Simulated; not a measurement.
# Quasiparticle gap of ZrSe2/ZrSe2 (1T multilayer)

Wanted: the gap of ZrSe2/ZrSe2 (1T multilayer) with a many-body correction, and the time that it takes.

Method: LDA, then G0W0 on it, plane waves, PAW.

Most raw output is cut from this account.

In doubt: masses and optical values from hybrid runs of this build are listed as unsure (in some of the runs), which bears on the screening that GW takes from such a start.

**1. Set-up**

The cell holds 6 atoms: 2 Zr and 4 Se. Its edges and angles: a = 3.790 Å, b = 3.790 Å, c = 46.000 Å, α = 90.0°, β = 90.0°, γ = 120.0°. Regions: layer 1 (ZrSe2), 3 atoms (1 Zr and 2 Se); layer 2 (ZrSe2), 3 atoms (1 Zr and 2 Se). Vacuum lies along c.

The start is a generated structure, not a measured one. The Coulomb interaction is cut off across the vacuum.

The logs state that the PAW files were generated under PBE.

**2. Relaxation**

The structure is relaxed first.

This step: DFT, LDA, plane waves, PAW; PAW set soft_1.

input.yaml

```yaml
crystal:
  lattice:
    - [3.79, 0.0, 0.0]
    - [-1.895, 3.2822362803, 0.0]
    - [0.0, 0.0, 46.0]
  atoms:
    - { symbol: Zr, position: [0.0, 0.0, 0.4319565218] }
    - { symbol: Se, position: [0.3333333333, 0.6666666667, 0.4663043478] }
    - { symbol: Se, position: [0.6666666667, 0.3333333333, 0.3976086956] }
    - { symbol: Zr, position: [0.0, 0.0, 0.5680434782] }
    - { symbol: Se, position: [0.3333333333, 0.6666666667, 0.6023913044] }
    - { symbol: Se, position: [0.6666666667, 0.3333333333, 0.5336956522] }
  periodic: [true, true, false]
kpoints:
  mp_grid: { grid: [6, 6, 1] }
hamiltonian:
  xc: lda
  pseudopotentials: { kind: paw, paw: { folder: soft_1 }, xc_functional: pbe }
scf:
  occupations: { method: fermi_dirac, width: 0.02 }
relax:
  f_tol: 0.01
  max_steps: 100
  cell: {}
```

Command:

```console
$ dft run input.yaml --threads 4 --pin off --max-ram 17510MiB --backend cpu --events-out ev --progress --plain --runs-dir out
```

The job ended after 20 s (4 threads of Arm Neoverse V2, shared host; peak memory 1.1 GiB; 76 s of CPU time).

Step by step:

```
step  energy less that of the first step (eV)  largest force component (eV/Å)  volume (Å³)
   1                                   0.0000                          0.4961       572.23
   2                                   0.0166                          0.8776       547.40
   3                                  -0.1125                          0.1269       548.83
   4                                  -0.1192                          0.0114       549.39
   5                                  -0.1195                          0.0227       549.14
   6                                  -0.1196                          0.0009       549.10
  7*                                  -0.1190                          0.0008       549.10
```

Relaxation steps marked * repeat the geometry before them on a plane-wave basis chosen anew for their cell, so energy and pressure can jump there. Relaxation step 2 was tried and not accepted.

The run keeps the 12 symmetry operations that it works with, so distortions that break them were not tested.

```csv
cell as run,before,after,change
a (Å),3.790,3.713,-2.0 %
b (Å),3.790,3.713,-2.0 %
```

The atoms that moved most (Å, along periodic axes as changes of fractional coordinates times the final cell, across vacuum about the mean position):

```csv
atom,dx,dy,dz,length
Se3,0.000,0.000,0.170,0.170
Se5,0.000,0.000,-0.170,0.170
Zr4,0.000,0.000,-0.155,0.155
Zr1,0.000,0.000,0.155,0.155
Se2,0.000,0.000,0.147,0.147
Se6,0.000,0.000,-0.147,0.147
```

Final coordinates:

```xyz
6
Lattice="3.7126 0.0000 0.0000 -1.8563 3.2152 0.0000 0.0000 0.0000 46.0000" Properties=species:S:1:pos:R:3
Zr    0.0000    0.0000   20.0248
Se    0.0000    2.1435   21.5972
Se    1.8563    1.0717   18.4600
Zr    0.0000    0.0000   25.9752
Se    0.0000    2.1435   27.5400
Se    1.8563    1.0717   24.4028
```

**3. The LDA band structure**

Levels along a band path and on the mesh show where this functional puts the band edges.

The cell differs from the one that the last finished run ended in (c 46.000 → 41.400 Å).

input.yaml

```yaml
crystal:
  lattice:
    - [3.7126241146, 0.0, 0.0]
    - [-1.8563120573, 3.2152267979, 0.0]
    - [0.0, 0.0, 41.4]
  atoms:
    - { symbol: Zr, position: [0.0, 0.0, 0.4281342289] }
    - { symbol: Se, position: [0.3333333333, 0.6666666667, 0.4661160946] }
    - { symbol: Se, position: [0.6666666667, 0.3333333333, 0.39033827] }
    - { symbol: Zr, position: [0.0, 0.0, 0.5718657711] }
    - { symbol: Se, position: [0.3333333333, 0.6666666667, 0.60966173] }
    - { symbol: Se, position: [0.6666666667, 0.3333333333, 0.5338839054] }
  periodic: [true, true, false]
kpoints:
  mp_grid: { grid: [6, 6, 1] }
  band_path:
    path:
      - [0, 0, 0]
      - [0.5, 0, 0]
      - [0.3333333333333, 0.3333333333333, 0]
      - [0, 0, 0]
    npoints: 10
hamiltonian:
  xc: lda
  pseudopotentials: { kind: paw, paw: { folder: soft_1 }, xc_functional: pbe }
scf:
  occupations: { method: fermi_dirac, width: 0.02 }
  n_extra_bands: 6
output:
  eigenvalues: true
  forces: true
  stress: true
  write_density: true
  write_potential: true
  elf: true
  volumetric_format: npy
```

Run time: 7.1 s. Hardware: 4 threads; peak memory 1 GiB; 27 s of CPU time.

This step gave:

```
filled bands                    : 44
gap                             : 0.1689 eV
valence top at                  : Γ
conduction bottom at            : M
least direct gap                : 0.9544 eV
cell height                     : 41.4 Å
thickness between outer atoms   : 9.080 Å
ionisation potential (top face) : 5.638 eV
electron affinity (top face)    : 5.469 eV
```

Over mesh and path the gap is 0.169 eV, from k = Γ to k = (0.500, 0.000, 0.000). The least direct gap found is 0.954 eV, at k = Γ. The program's warnings for this run: xc potential rough in thin density.

Electronic bands along the path, in eV, zero at the top of the highest nominally filled band:

```csv
point,band 41,band 42,band 43,band 44,band 45,band 46,band 47,band 48
Γ,-0.15,-0.15,0.00,0.00,0.95,0.95,0.98,0.98
halfway,-1.20,-1.20,-1.01,-0.70,0.62,0.68,2.13,2.20
M,-2.06,-1.30,-1.29,-1.03,0.17,0.30,2.61,2.62
halfway,-2.44,-2.11,-1.86,-1.56,0.97,1.20,2.53,2.57
K,-2.41,-2.21,-2.21,-1.96,1.77,1.80,2.19,2.19
halfway,-1.94,-1.91,-1.05,-0.89,1.17,1.30,1.62,1.83
Γ,-0.15,-0.15,0.00,0.00,0.95,0.95,0.98,0.98
```

Electrostatic potential energy in the ca plane at fractional y = 0.000, with atoms of Zr within 0.2 Å of it. With pseudopotentials it is smooth inside the atoms' cores, unlike the true potential.

Ten even steps from '0' (-62 eV) to '9' (0 eV), each cell a mean:
```
99999999999999999999984000168999999998610004
99999999999999999999987312479999999999742137
99999999999999999999998766789999999999876678
99999999999999999999889888898899999988988889
99999999999999999998889999998899999988999999
99999999999999999998889999998899999988999999
99999999999999999999998888889999999999888888
99999999999999999999987544689999999999864457
99999999999999999999985100378999999998730015
99999999999999999999984000168999999998610004
```
Columns run along c (16.0 Å, from fractional 0.22 to 0.60 of the cell; values clipped at the 3rd and 97th percentile), rows up along a (3.7 Å). Atoms in or near the plane, at fractional coordinates: Zr at (0.43, 0.00), Zr at (0.57, 0.00).

ELF in the ca plane at fractional y = 0.000, with atoms of Zr within 0.2 Å of it. It is the smooth field of the valence electrons, not physical close to the nuclei.

Ten even steps from '0' (0.00) to '9' (0.74), each cell a mean:
```
00000000000000000001116978931110000111398796
00000000000000000123423899623431001343269983
00000000000000001367863333247863003687423333
00000000000000014689997312489985115899842137
00000000000000025899998533799996116999973358
00000000000000024799998423699996116999963248
00000000000000012578985222368974114798632225
00000000000000001245642577425642002465247752
00000000000000000012215999931210000121399995
00000000000000000000017935940000000000495397
```
Columns run along c (16.0 Å, from fractional 0.22 to 0.60 of the cell), rows up along a (3.7 Å). Atoms in or near the plane, at fractional coordinates: Zr at (0.43, 0.00), Zr at (0.57, 0.00).

**4. One-shot GW**

G0W0 replaces the xc potential by a self-energy built once from the orbitals of the start. Levels are corrected in the window of bands that the input names, at points of the mesh.

This step: G0W0 on LDA, plane waves, PAW; PAW set soft_1.

input.yaml, the sections that differ from step 3:

```yaml
kpoints:
  mp_grid: { grid: [6, 6, 1] }
scf:
  occupations: { method: fixed }
  convergence: { dr2_threshold: 1.0e-10 }
gw:
  n_empty_bands: 588
  ecut_chi: 65.0
  qp_bands: [v2, c2]
  qp_kpoints: band_edges
  screening: { model: contour_deformation }
# crystal, hamiltonian: as in step 3
# output: removed
```

It took 7.5 min on 4 threads; peak memory 4.8 GiB; 29 min of CPU time.

Numbers from this step:

```yaml
bands_summed: 632
plane_waves_in_the_screening_matrix: 625
q_points_in_the_mesh: 36
g0w0_gap_over_the_corrected_points: 0.7689 eV
k_of_the_valence_top: 0, 0, 0
k_of_the_conduction_bottom: 0, -0.5, 0
starting_gap_on_the_mesh: 0.1683 eV
z_at_the_valence_top: 0.7094
z_at_the_conduction_bottom: 0.7016
least_direct_g0w0_gap_over_the_corrected_points: 1.690 eV
```

Over 4 of 7 irreducible mesh points the G0W0 gap is 0.769 eV, from k = Γ to k = (0.000, -0.500, 0.000). The LDA gap of this run on the mesh is 0.168 eV. The two states that bound the G0W0 gap lie that far apart at the start, so the correction of the gap is 0.769 − 0.168 = +0.601 eV. The start of this run differs from the step before in occupations.

Labels follow the order of the start: v1 is the top filled band, c1 the lowest empty one; levels that stay degenerate share a row, the window can cut a multiplet, doubted levels are not marked in this list, bands outside the window were not corrected, and the list may be a part of the corrected levels. The levels before and after the correction (eV, zero at the valence-band top of each column):

```
           conduction bottom  valence top
Kohn-Sham               0.17         0.00
     G0W0               0.77         0.00
```

```
                   level  occupation  energy (eV)
Kohn-Sham        Γ v2-v1           2        0.000
Kohn-Sham        Γ c1-c2           0        0.954
Kohn-Sham  (0 -0.5 0) v2           2       -1.285
Kohn-Sham  (0 -0.5 0) v1           2       -1.033
Kohn-Sham  (0 -0.5 0) c1           0        0.168
Kohn-Sham  (0 -0.5 0) c2           0        0.301
     G0W0        Γ v2-v1           2        0.000
     G0W0        Γ c1-c2           0        1.690
     G0W0  (0 -0.5 0) v2           2       -1.385
     G0W0  (0 -0.5 0) v1           2       -1.140
     G0W0  (0 -0.5 0) c1           0        0.769
     G0W0  (0 -0.5 0) c2           0        0.918
```

The parts of the quasiparticle energy for the two states that bound the G0W0 gap, in eV on the run's own scale (QP = start + Σx + Σc − Vxc, with Σc at the quasiparticle energy):

```
             edge                       k  band   start       Σx      Σc      Vxc      Z      QP
      valence top                       Γ    43  −5.638  −17.581   1.394  −16.194  0.709  −5.631
conduction bottom  (0.000, -0.500, 0.000)    45  −5.469  −10.293  −4.017  −14.918  0.702  −4.862
```

**5. Spin-orbit coupling**

This run has two-component orbitals with spin-orbit coupling.

This step: DFT, LDA with spin-orbit coupling, plane waves, PAW; PAW set soft_1.

input.yaml: that of step 4 with these lines changed.

```diff
@@ -15,13 +15,17 @@
   mp_grid: { grid: [6, 6, 1] }
+  band_path:
+    path: [[0.0, 0.0, 0.0], [0.5, 0.0, 0.0], [0.3333333333, 0.3333333333, 0.0]]
+    npoints: 1
 hamiltonian:
   xc: lda
-  pseudopotentials: { kind: paw, paw: { folder: soft_1 }, xc_functional: pbe }
+  pseudopotentials: { kind: paw_fr, paw: { folder: soft_1 }, xc_functional: pbe }
 scf:
-  occupations: { method: fixed }
-  convergence: { dr2_threshold: 1.0e-10 }
-gw:
-  n_empty_bands: 588
-  ecut_chi: 65.0
-  qp_bands: [v2, c2]
-  qp_kpoints: band_edges
-  screening: { model: contour_deformation }
+  occupations: { method: fermi_dirac, width: 0.02 }
+  n_extra_bands: 12
+magnetization:
+  noncollinear: true
+  spin_orbit: true
+output:
+  eigenvalues: true
+  forces: true
+  stress: true
```

Elapsed: 33 s, on 4 threads; peak memory 2.9 GiB.

This step gave:

```yaml
gap: 0.01563 eV
valence_top_at: Γ
conduction_bottom_at: M
least_direct_gap: 0.7985 eV
cell_height: 41.4 Å
thickness_between_outer_atoms: 9.080 Å
ionisation_potential_top_face: 5.479 eV
electron_affinity_top_face: 5.464 eV
```

Over mesh and listed points the gap is 0.016 eV, from k = Γ to k = (0.500, 0.000, 0.000). The least direct gap found is 0.798 eV, at k = Γ. A gap this narrow can be one between bands that have crossed; their order was not checked. It is no wider than five times the smearing of 0.02 eV. LDA+SOC against LDA: 0.016 − 0.169 = −0.153 eV, with the same mesh, set of files (read in its fully relativistic form for the spin-orbit run) and cutoff, and both edges at the same k points. The spin-orbit run sees mesh and listed points alone, so its gap is an upper bound: the coupling can move an edge off these points, and the change over the zone, its sign included where it is small, is not known. The order of the bands was not checked, so with a gap cut this far they may have crossed.

**6. The runs together**

Each gap is the least one over the points named; times are wall times on shared hosts, not benchmarks. A G0W0 time includes the run's own self-consistent start. Runs with listed points see these and the mesh alone, so an edge that moves elsewhere is missed. Rows marked * are further runs, not shown as steps, whose inputs differ from the G0W0 step on the same start in the columns given; solver thresholds can differ too. Symmetry makes (0.500, 0.000, 0.000) and (0.000, -0.500, 0.000) one point.

```
    level   mesh       files, cutoff  bands summed, screening                          points  gap (eV)  valence top       conduction bottom  least direct gap (eV)     time
      LDA  6×6×1  soft_1 PAW, 420 eV                        -                   mesh and path     0.169            Γ   (0.500, 0.000, 0.000)                  0.954    7.1 s
  LDA+SOC  6×6×1  soft_1 PAW, 420 eV                        -          mesh and listed points     0.016            Γ   (0.500, 0.000, 0.000)                  0.798     33 s
G0W0@LDA*  6×6×1  soft_1 PAW, 420 eV               286, 36 eV  4 of 7 irreducible mesh points     0.680            Γ  (0.000, -0.500, 0.000)                  1.612     92 s
 G0W0@LDA  6×6×1  soft_1 PAW, 420 eV               632, 65 eV  4 of 7 irreducible mesh points     0.769            Γ  (0.000, -0.500, 0.000)                  1.690  7.5 min
```

**7. What came out**

```
LDA gap over mesh and path                       : 0.169 eV, from k = Γ to k = (0.500, 0.000, 0.000)
G0W0@LDA gap over 4 of 7 irreducible mesh points : 0.769 eV, from k = Γ to k = (0.000, -0.500, 0.000)
LDA+SOC gap over mesh and listed points          : 0.016 eV
GW settings                                      : 6×6×1 mesh, 588 empty bands, screening to 65 eV, PAW set soft_1 files
known limits                                     : finite bands, screening cutoff and k mesh; no spin-orbit coupling in G0W0; screening cutoff under 40 eV in some runs
```

In words: Over 4 of 7 irreducible mesh points the G0W0 gap is 0.769 eV, from k = Γ to k = (0.000, -0.500, 0.000). The LDA gap of this run on the mesh is 0.168 eV. The two states that bound the G0W0 gap lie that far apart at the start, so the correction of the gap is 0.769 − 0.168 = +0.601 eV. The valence state moves by −5.631 − (−5.638) = +0.007 eV and the conduction state by −4.862 − (−5.469) = +0.607 eV, on the run's own scale; with 286 bands the edge states move by +0.314 and +0.826 eV, so the split between the edges depends on the bands and cutoff. Both edges that LDA shows over mesh and path lie at k points where levels were corrected. Levels at other points were not corrected, so a lower G0W0 gap elsewhere in the zone is not ruled out. From 286 bands and 36 eV to 632 bands and 65 eV the gap moves by 0.769 − 0.680 = +0.089 eV; bands and screening cutoff rise together, so their parts are not told apart. Two runs can't test a law of convergence, so the limit is not known. G0W0 on other starts in this series, not shown as steps and not all at these settings: 1.101 eV on HSE06 (6×6×1, soft_1 PAW, 317 bands, 39 eV). LDA+SOC against LDA: 0.016 − 0.169 = −0.153 eV, with the same mesh, set of files (read in its fully relativistic form for the spin-orbit run) and cutoff, and both edges at the same k points. The spin-orbit run sees mesh and listed points alone, so its gap is an upper bound: the coupling can move an edge off these points, and the change over the zone, its sign included where it is small, is not known. The order of the bands was not checked, so with a gap cut this far they may have crossed. What spin-orbit coupling does to the G0W0 levels was not computed, so no sum with the G0W0 gap is formed. The G0W0 runs are scalar-relativistic. No pair of G0W0 runs that differ in the mesh alone is shown (6×6×1 is a supercell whose nearest images lie 22 Å apart), so the error from the mesh is not known here. G0W0 is shown with one set of atomic data (soft_1 PAW), so the error from the files is not known here. A screening cutoff under 40 eV is crude: G0W0@LDA with 286 bands at 36 eV.

[Paths, hosts, dates, memory and timing lines, banners, echoed tables and standing remarks are left out of the program output.]

[Logs are printed without paths, hosts, clocks, repeated set-up lines and the standing remarks that a program may print on its own settings, such as how far it seeks lower states.]

[Runs of the session that timed out or met a known fault of the program may be left out.]

[Cells called generated may have been cut or substituted from an entry of the Crystallography Open Database or the Materials Project.]

[Hosts, paths, dates, database ids (printed as entryN), source tags and the programs' standing remarks are cut or masked in the printed files.]
